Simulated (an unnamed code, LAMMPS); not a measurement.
# A ladder of settings on liquid Cu32Mg68 (at. %) at 1900 K (72 atoms), part 2 of 2

One fixed geometry of liquid Cu32Mg68 (at. %) at 1900 K (72 atoms) is solved on a ladder of settings. A setting counts as converged where the r.m.s. difference of forces stays under 1 % of the r.m.s. force.

unnamed code; Kohn-Sham DFT, PBE, PAW (set soft_2), plane waves.

The cell: 23 Cu and 49 Mg. The network of bonds at the start is that of the classical potential that made the cell.

So far. Step 4 (Cutoff 300 eV): Forces differ from the reference by 13 meV/Å r.m.s., 1.7 % of their size, over a tolerance of 1 %; the energy by +97 meV/atom and the pressure by +0.081 GPa. The setting is coarser than the default on purpose.

### 5. Γ point alone

Γ alone is the cheapest sampling; it is sound only if the cell is large enough.

Input file input.yaml:

```yaml
crystal:
  lattice:
    - [12.22326, 0.0, 0.0]
    - [0.0, 12.22326, 0.0]
    - [0.0, 0.0, 12.22326]
  atoms:
    [... the 72 atom lines of step 3 ...]
kpoints:
  mp_grid: { grid: [1, 1, 1] }
hamiltonian:
  xc: pbe
scf:
  occupations: { method: cold, width: 0.15 }
output:
  forces: true
  stress: true
  populations: true
  dos:
    method: { smearing: { sigma: 0.1 } }
    de: 0.1
    projected: { site_lists: { Cu: [Cu], Mg: [Mg] } }
  eigenvalues: true
```

Started as:

```sh
dft run input.yaml --threads 4 --pin off --max-ram 8192MiB --backend cpu --events-out ev --progress --plain --runs-dir out
```

Numbers of over 12 decimals in the logs are rounded to 6 here.

What it wrote:

```text
[...]
Crystal: 72 atoms, lattice volume = 1826.254 Å³
Basis set: ecut = 420 eV, 35729 PW (Γ), exchange–correlation on 180×180×180 points (8 copies of the dense FFT grid, shifted against one another)
Bands: 557, of which v1, the nominal top of the filled ones, is band 464 counted from 1 (463 counted from 0)
Symmetry: 1 space group operations
[...]
k-points: 1
[...]
SCF iter   1: F=—  HF=-246609.919196 eV  |F-HF|=—  |Δ(HF+E_count)|=         —  Δρ=4.49e-3  dr2=2.54e0  ethr=1.77e-3  ⟨swp⟩=7.0  Hψ=2111  notcnv=0  defer=1
[...]
SCF iter  15: F=-246609.569530 eV  HF=-246609.569530 eV  |F-HF|=2.15e-8  |Δ(HF+E_count)|=   5.88e-9  S|Δr|=    0.00e0  Δρ=1.05e-6  dr2=4.19e-8  ethr=1.08e-11  ⟨swp⟩=3.0  Hψ=1390  notcnv=0
SCF 1 converged in 15 iterations: F = -246609.569530 eV  dr2 = 4.19e-8
[...]
SCF converged after 15 iterations
[...]
Free energy (F): -246609.569530 eV
[...]
Internal energy: -246609.598428 eV  (E = F + TS)
E sigma→0 (E₀):  -246609.579163 eV
Entropy (-TS):   0.028898 eV (0.401 meV/atom)
Fermi energy:    4.936035 eV
[...]
--- Forces (eV/Å), atoms counted from 1 ---
  atom   1  Cu     1.05583638     0.52587378     0.40082758
  atom   2  Cu    -0.01262772    -0.50715732     0.77003039
  atom   3  Cu     0.45075683     0.33830476    -0.00498102
  atom   4  Cu     0.82460195    -1.82071860    -2.87768560
  atom   5  Cu    -0.08606072     0.92431430     2.71882410
  atom   6  Cu    -1.36724778    -0.01860205    -0.30438096
  atom   7  Cu    -0.84206796     0.04353409     0.47465051
  atom   8  Cu    -0.46552342    -1.05374572     1.05623031
  atom   9  Cu     1.42766867     1.34978626     0.60901363
  atom  10  Cu    -0.15205515    -0.34126220    -0.04576363
  atom  11  Cu     0.92544223     0.09772445     1.42794453
  atom  12  Cu    -0.86683224    -0.68167230     1.25609807
  atom  13  Cu     0.24275194     0.39757566    -0.06226145
  atom  14  Cu    -1.75944065    -0.97273973     2.24198024
[...]
atom  71  Mg    -0.76553950     0.58614098    -0.49337936
  atom  72  Mg    -0.00755853    -1.36543228    -0.87623530
  max |Σ_I F_I| component: 3.63e-5 eV/Å
--- Stress (GPa, compression-positive) ---
       -0.397694       0.177927      -0.610211
        0.177927       1.298768      -0.857425
       -0.610211      -0.857425      -0.367739
  P = ⅓ Tr σ = 0.1778 GPa (1.778 kbar)
--- Band table (eV) ---
[...]
--- Löwdin populations: 72 sites ---
  site symbol       q [e]
     0     Cu     19.3515
     1     Cu     19.2456
     2     Cu     19.2880
[...]
71     Mg      9.3785
  spilling = 0.024088 (of n_electrons = 927.000000)
```

Elapsed: 61 s, on 4 threads of Arm Neoverse V1, shared host; peak memory 2.8 GiB.

Forces differ from the reference by 117 meV/Å r.m.s., 15 % of their size, far over a tolerance of 1 %; the energy by +29 meV/atom and the pressure by +0.39 GPa. The setting is coarser than the default on purpose.

### 6. Support functions medium

The cell is solved in localised support functions. The level medium gives here a grid of 54×54×54 points and a radius of 4.35 Å.

This step: Kohn-Sham DFT, PBE, PAW (set soft_2), localised support functions (medium) (unnamed code).

input.yaml, the sections that differ from step 5:

```yaml
kpoints:
  mp_grid: { grid: [2, 2, 2] }
scf:
  occupations: { method: cold, width: 0.15 }
  eigensolver: { kind: { support_functions: { accuracy: medium } } }
  max_iter: 150
output:
  forces: true
  stress: true
# crystal, hamiltonian: as in step 5
```

What it wrote:

```text
Warning: scf.eigensolver.kind.support_functions: disabling space-group detection — the functions' gradient is summed over unrotated k-points, so no spatial operation reduces the k-mesh or symmetrises the density; time reversal is kept, so that k and −k are solved as one point where they differ and the mesh holds both, and exact exchange and, on two spinor components, a DFT+U term hold to it where the run has them: [...]
settings of this run that can trade accuracy for cost: scf.eigensolver.kind.support_functions [...]
[...]
Crystal: 72 atoms, lattice volume = 1826.254 Å³
Basis set: ecut = 420 eV, 35729 PW (Γ), exchange–correlation on 180×180×180 points (8 copies of the dense FFT grid, shifted against one another)
Bands: 557, of which v1, the nominal top of the filled ones, is band 464 counted from 1 (463 counted from 0)
Symmetry: 1 space group operations
k-points: 8
[...]
Eigensolver: Support functions (medium, 54×54×54 points, laid for a spacing of at most 0.228497 Å, radius 4.349527 Å, up to 4.528343 Å in less dense regions, 1 species' potentials softened for the grid, 2 wholly corrected for its errors in the mean over positions, 2 with the egg-box correction, energy correction by stochastic trace)
[...]
SCF iter   1: F=—  HF=-246675.852473 eV  |F-HF|=—  |Δ(HF+E_count)|=         —  Δρ=3.59e-1  dr2=2.49e3  ethr=1.00e-1
[...]
SCF iter  25: F=-246611.690629 eV  HF=-246611.690629 eV  |F-HF|=6.33e-7  |Δ(HF+E_count)|=   1.64e-3  S|Δr|=    0.00e0  Δρ=6.66e-6  dr2=1.07e-6  ethr=2.55e-10
SCF 1 converged in 25 iterations: F = -246611.725594 eV  dr2 = 1.07e-6
[...]
SCF converged after 25 iterations
[...]
Free energy (F): -246611.725594 eV
[...]
Internal energy: -246611.691326 eV  (E = F + TS)
E sigma→0 (E₀):  -246611.714172 eV
Entropy (-TS):   -0.034268 eV (-0.476 meV/atom)
Fermi energy:    5.152462 eV
[...]
--- Forces (eV/Å), atoms counted from 1 ---
  atom   1  Cu     1.12581870     0.43432541     0.48681869
  atom   2  Cu    -0.20142611    -0.59813625     0.84523035
  atom   3  Cu     0.50923380     0.49316174    -0.02152710
  atom   4  Cu     0.80019182    -1.82847012    -2.85084374
  atom   5  Cu    -0.07528520     0.95015810     2.81254636
  atom   6  Cu    -1.10817372     0.01275938    -0.21914071
  atom   7  Cu    -0.88273523     0.06393744     0.52072570
  atom   8  Cu    -0.50055012    -0.96672207     1.25266780
  atom   9  Cu     1.39606241     1.29530304     0.56618194
  atom  10  Cu    -0.12208925    -0.25559902    -0.11168705
  atom  11  Cu     0.81793594     0.03579046     1.33144890
  atom  12  Cu    -0.81667984    -0.67300334     1.18012112
  atom  13  Cu     0.28156030     0.41345205    -0.06904193
  atom  14  Cu    -1.66140256    -1.08650280     2.14688829
[...]
atom  71  Mg    -0.90090937     0.54089875    -0.59694070
  atom  72  Mg    -0.04603678    -1.20395571    -0.84378360
  max |Σ_I F_I| component: 4.56e-3 eV/Å
--- Stress (GPa, compression-positive) ---
       -0.520525       0.213947      -0.469997
        0.213947       0.454330      -0.730099
       -0.469996      -0.730100      -0.570967
  P = ⅓ Tr σ = -0.2124 GPa (-2.124 kbar)
--- Band table (eV; the first three rows and the last of 8) ---
[...]
guard bands above this table: 80 of the run's 557 bands (output.publish_guard_bands: true publishes all)
[...]
```

Run time: 5.5 min. Hardware: 4 threads; peak memory 3 GiB.

The program notes that the band table was not solved further than the SCF left it, the correction for the support functions is uncertain and it switched symmetry off.

Keys that differ from the reference: support_functions.accuracy = "medium" and scf.max_iter = 150.

Forces differ from the reference by 0.79 meV/Å r.m.s., 0.10 % of their size, well within a tolerance of 1 %; the energy by -1.2 meV/atom.

### 7. Cost against change

Each row is set against the plane-wave reference (Kohn-Sham DFT, PBE, PAW (set soft_2), plane waves; r.m.s. force component 0.784 eV/Å). Energies are set beside the reference only for runs with its functional, potentials and electron count. The program adds a Pulay correction for the finite basis to its stress, so pressure follows the cutoff otherwise than in a code without one. Times are for 4 threads of Arm Neoverse V1, shared host. The reference's time includes the DOS and grids, which some other runs skip.

```tsv
run	Δ force, r.m.s. (meV/Å)	share of r.m.s. force (%)	Δ energy (meV/atom)	Δ pressure (GPa)	cycles	time	host memory (GiB)
reference	-	-	-	-	11	9.2 min	6.8
cutoff 300 eV	13.0	1.65	96.7	0.0814	13	5.6 min	5.0
Γ point alone	117	14.9	28.7	0.395	15	61 s	2.8
support functions medium	0.788	0.101	-1.24	0.0046	25	5.5 min	3.0
```

### 8. The reference in detail

With the settings judged, the reference run is read for its physics.

Neighbours are counted within 3.62 Å (Mg-Mg), 3.62 Å (Mg-Cu), 3.62 Å (Cu-Cu), cutoffs set anew for this text.

Length of the force by element and coordination:

```tsv
element	coordination	atoms	mean length of the force (eV/Å)	spread	least	most
Cu	all	23	1.31	0.936	0.186	3.48
Cu	6	5	0.757	0.521	0.292	1.66
Cu	7	4	1.84	0.967	1.01	3.48
Cu	8	5	0.892	0.432	0.304	1.61
Cu	9	5	1.54	1.19	0.186	2.97
Cu	10	4	1.69	0.822	0.465	2.74
Mg	all	49	1.04	0.636	0.151	3.06
Mg	4	2	0.916	0.641	0.275	1.56
Mg	5	2	1.43	0.793	0.632	2.22
Mg	6	12	1.09	0.781	0.161	3.06
Mg	7	9	1.04	0.483	0.151	1.90
Mg	8	16	1.13	0.610	0.322	2.34
Mg	9	6	0.586	0.306	0.236	1.08
Mg	10	2	1.17	0.114	1.05	1.28
```

States in the cell by windows of 0.5 eV, zero at the Fermi level; the larger projections on atomic orbitals stand beside the total:

```tsv
from (eV)	to (eV)	total	Cu d	Mg s	Cu s
-10	-7	0.0	0.0	0.0	0.0
-7	-6.5	2.2	0.0	1.0	1.1
-6.5	-6	3.7	0.1	1.8	1.8
-6	-5.5	5.1	0.2	2.5	2.4
-5.5	-5	6.5	0.3	3.6	2.5
-5	-4.5	8.1	0.7	4.6	2.6
-4.5	-4	13.7	4.4	6.2	2.8
-4	-3.5	39.7	29.5	6.8	2.7
-3.5	-3	55.0	45.0	6.7	2.4
-3	-2.5	88.7	79.2	5.7	2.3
-2.5	-2	61.9	52.7	5.4	2.3
-2	-1.5	21.9	10.4	6.6	2.7
-1.5	-1	16.0	2.7	7.1	2.7
-1	-0.5	14.8	1.3	5.8	2.4
-0.5	0	13.9	0.7	4.4	1.9
0	0.5	18.0	0.6	4.7	2.0
0.5	1	18.1	0.4	3.9	1.6
1	1.5	16.2	0.3	3.0	1.2
1.5	2	16.6	0.2	2.4	1.0
2	2.5	19.0	0.2	2.2	0.9
2.5	3	18.2	0.1	1.8	0.8
```

The stored curve holds about 351 of the 927 electrons; the rest, give or take the few that broadening carries across the Fermi level, lie in deeper levels below its range.

The levels nearest the highest filled one (over half full), pooled over k-points and spins:

```tsv
level less the highest filled one (eV)	occupation
-0.058	1.57
-0.0421	1.42
-0.0326	1.33
-0.0265	1.27
-0.0228	1.23
0	1.00
0.0202	0.809
0.0314	0.709
0.0331	0.695
0.0352	0.677
0.0395	0.641
0.0488	0.567
```

Valence density in the bc plane at fractional x = 0.029, with atoms of Cu and Mg within 0.2 Å of it. It is the smooth field of the valence electrons, not physical close to the nuclei.

Values in e/Å³, 13 rows by 16 columns, each cell a mean:
```
 0  0  0  0  6  4  0  4  2  0  0  0  0  0  0  0
 0  0  0  0  0  0  0  0  0  0  0  0  0  0  0  0
 0  0 10  3  0  0  1  0  0  0  0  0  0  0  0  0
 0  0  0  0  0  4  7  0  0  0  0  1  5  1  0  0
 0  0  0  0  0  0  0  0  0  0  0  1  3  1  0  0
 0  0  0  0  0  0  0  0  0  0  0  0  0  0  0  0
 1  0  0  0  0  0  0  0  0  0  0  1 13  2  0  4
 4  0  0  0  0  0  0  4  0  0  0  0  1  0  1 18
 0  0  0  0  0  0  0  6  1  0  0  0  0  0  0  0
 0  0  0  0  0  0  0  0  0  5  3  0  2  7  1  0
 0  0  0  0  4 17  1  0  0  6  3  0  2 10  1  0
 0  0  0  0  1  4  0  0  0  0  0  0  0  0  0  0
 0  0  0  0 12  8  0  0  0  0  0  6  1  0  0  0
```
Columns run along b (12.2 Å), rows up along c (12.2 Å). Atoms in or near the plane, at fractional coordinates: Cu at (0.97, 0.43), Cu at (0.30, 0.00), Cu at (0.32, 0.17), Mg at (0.16, 0.80), Mg at (0.37, 0.73), Mg at (0.78, 0.48), Mg at (0.61, 0.22).

Electrostatic potential energy in the bc plane at fractional x = 0.029, with atoms of Cu and Mg within 0.2 Å of it. With pseudopotentials it is smooth inside the atoms' cores, unlike the true potential.

Ten even steps from '0' (-49 eV) to '9' (9 eV), each cell a mean:
```
8999999961026873016899875689999988
9999999987678985347899998899999998
9999888999999998888999999999999999
9998634789999999999999999999999999
9987200488987789999999999999999999
9998522688851158999999999888999999
9999878898730037999998887424799999
9999999999875578999887786202699999
9999999999998899999877788656899999
9999999999999999999988899989999999
9999999999999999999999998877899999
8999999999999999999999987311689988
3799999999999998899999986100488621
1599999999999876678999998645788400
4799999999999840047999999988999742
9999999999999851047899999999999988
9999999999999987788888899999899999
9877899999999999988522689974358999
8766789997546899997200389840016999
9877889984001699998533689963247999
9988999985103799999888899998889999
9999999998667999999999887889999999
9999999975358999889999742378999999
9999999840005887568898720168999998
```
Columns run along b (12.2 Å; values clipped at the 3rd and 97th percentile), rows up along c (12.2 Å). Atoms in or near the plane, at fractional coordinates: Cu at (0.97, 0.43), Cu at (0.30, 0.00), Cu at (0.32, 0.17), Mg at (0.16, 0.80), Mg at (0.37, 0.73), Mg at (0.78, 0.48), Mg at (0.61, 0.22).

### 9. Structure statistics

Bonds and neighbours are counted at the geometry of the runs.

Density 2.41 g/cm³, 25.36 Å³ an atom.

Pair distribution functions g(r), in bins of 0.1 Å:

```tsv
r (Å)	total	Mg-Mg	Mg-Cu	Cu-Cu
1.95	0.00	0.00	0.00	0.00
2.05	0.13	0.00	0.00	1.28
2.15	0.24	0.00	0.55	0.00
2.25	0.66	0.00	1.26	1.06
2.35	1.11	0.00	1.86	2.96
2.45	1.03	0.20	1.50	2.77
2.55	1.30	0.56	1.80	2.59
2.65	1.20	0.86	1.46	1.59
2.75	1.86	1.45	2.56	0.74
2.85	2.08	1.65	2.86	0.69
2.95	1.61	1.10	2.07	1.91
3.05	1.62	1.68	1.53	1.78
3.15	1.53	2.32	1.04	0.00
3.25	1.33	1.27	1.45	1.04
3.35	0.94	1.51	0.57	0.00
3.45	0.66	0.61	0.76	0.46
3.55	0.67	1.06	0.31	0.44
3.65	0.55	0.64	0.49	0.41
3.75	0.99	1.03	0.64	2.33
3.85	0.83	1.22	0.53	0.37
3.95	1.15	1.24	1.24	0.36
4.05	0.92	0.96	0.94	0.68
4.15	0.95	1.06	0.83	0.95
4.25	0.93	0.94	0.93	0.90
4.35	0.95	1.09	0.89	0.57
4.45	0.77	0.86	0.65	0.83
4.55	0.76	0.76	0.88	0.27
4.65	0.75	0.73	0.95	0.00
4.75	1.07	1.02	1.14	0.98
4.85	1.12	1.24	1.15	0.47
4.95	1.19	0.94	1.52	0.90
5.05	0.95	0.95	1.11	0.21
5.15	1.01	0.64	1.45	0.83
5.25	1.22	1.18	1.26	1.20
5.35	0.92	0.76	0.72	2.49
5.45	1.08	0.98	1.09	1.48
5.55	0.95	0.90	0.92	1.25
5.65	1.00	0.91	1.05	1.20
5.75	1.05	0.99	1.13	0.99
5.85	1.15	1.06	1.28	0.96
5.95	0.93	1.03	0.94	0.47
6.05	1.07	0.99	1.05	1.50
```

Neighbours by pair of elements; one cutoff, the widest of the pairs' first minima of g(r), serves all pairs of this metal (cutoffs were set anew for this text, so counts can differ from the run's own analysis):

```tsv
pair A-B	cutoff (Å)	bonds	mean length (Å)	spread (Å)	shortest (Å)	B about A	A about B
Mg-Mg	3.62	111	3.11	0.272	2.48	4.53	4.53
Mg-Cu	3.62	133	2.88	0.35	2.18	2.71	5.78
Cu-Cu	3.62	25	2.75	0.379	2.08	2.17	2.17
```

How many atoms have how many bonded neighbours:

```tsv
element	mean	4	5	6	7	8	9	10
Cu	7.96	0	0	5	4	5	5	4
Mg	7.25	2	2	12	9	16	6	2
```

Bond length by coordination (bonds to H left out):

```tsv
element	coordination	atoms	mean bond length (Å)
Cu	6	5	2.77
Cu	7	4	2.78
Cu	8	5	2.80
Cu	9	5	2.94
Cu	10	4	2.87
Mg	4	2	3.08
Mg	5	2	2.89
Mg	6	12	3.00
Mg	7	9	3.02
Mg	8	16	3.01
Mg	9	6	3.09
Mg	10	2	3.05
```

With the cutoffs above, 33 % of Mg atoms have 8 bonded neighbours.

Local excerpt of 15 atoms (numbers count through the whole input) about Mg61, which has 7 bonded neighbours where the commonest count for Mg is 8; x, y, z are measured from there.

```tsv
atom	x	y	z	distance (Å)	bonds	Fx	Fy	Fz (eV/Å)
Mg61	0.00	0.00	0.00	0.00	7	-0.02	-1.23	0.24
Cu16	1.29	1.89	0.64	2.38	10	-0.58	2.01	-1.77
Cu13	-0.89	2.42	-0.93	2.74	9	0.28	0.41	-0.07
Mg54	1.47	-0.15	-2.31	2.74	9	0.55	-0.23	-0.23
Mg65	-1.91	1.68	1.25	2.83	7	-0.48	0.11	0.54
Cu22	1.48	-2.40	-0.41	2.85	6	0.39	0.16	-0.08
Mg59	-2.71	-1.08	0.03	2.92	6	1.31	-2.77	-0.13
Mg47	2.73	0.99	2.07	3.56	8	0.89	-1.56	1.51
Mg37	0.88	-0.80	3.67	3.86	6	-0.23	0.86	0.19
Mg24	-0.91	1.76	-3.43	3.96	8	-0.92	0.32	0.28
Cu10	2.31	-2.48	2.08	3.97	8	-0.12	-0.26	-0.11
Cu7	-3.93	0.67	0.47	4.02	6	-0.88	0.06	0.52
Mg34	-0.04	3.36	2.20	4.02	8	-1.11	0.01	-0.65
Mg55	-3.49	0.76	-2.06	4.13	9	0.08	-0.18	-0.12
Mg66	-0.50	-4.14	-0.09	4.17	7	-0.05	0.12	-0.08
```

The column of bonds counts only the pairs Mg-Mg within 3.62 Å, Mg-Cu within 3.62 Å, Cu-Cu within 3.62 Å; other neighbours, such as metal atoms beside each other in a compound, aren't counted, and periodic images can show an atom twice.

### 10. What came out

| Item | Value |
| --- | --- |
| free energy per atom | -3425.1616 eV/atom |
| pressure | -0.217 GPa |
| r.m.s. force component | 0.7838 eV/Å |
| wall time of the 4 DFT runs | 21 min |

In words: No finished run tests a higher cutoff or a denser k-mesh on its own, so convergence there is open, and in a cell without a clear gap sampling can be the largest error. Of the numerical variants, support functions medium (0.10 %) stays within 1 % of the reference; cutoff 300 eV (1.7 %) and Γ point alone (15 %) lie over 1 %. Differences between support functions and plane waves include what basis error the plane-wave run still has.

40 levels are partly filled, by over 2 % (on the run's k-points), as in a metal. With the cutoffs above, 33 % of Mg atoms have 8 bonded neighbours.

Caveats: The force components of 0.78 eV/Å r.m.s. reflect the temperature of the frame as well as the gap between the generating potential and DFT. The pressure of a single frame lacks the kinetic term.

[Logs are printed without paths, hosts, clocks, repeated set-up lines and the standing remarks that a program may print on its own settings, such as how far it seeks lower states.]

[Hosts, paths, dates, database ids (printed as entryN), source tags and the programs' standing remarks are cut or masked in the printed files.]
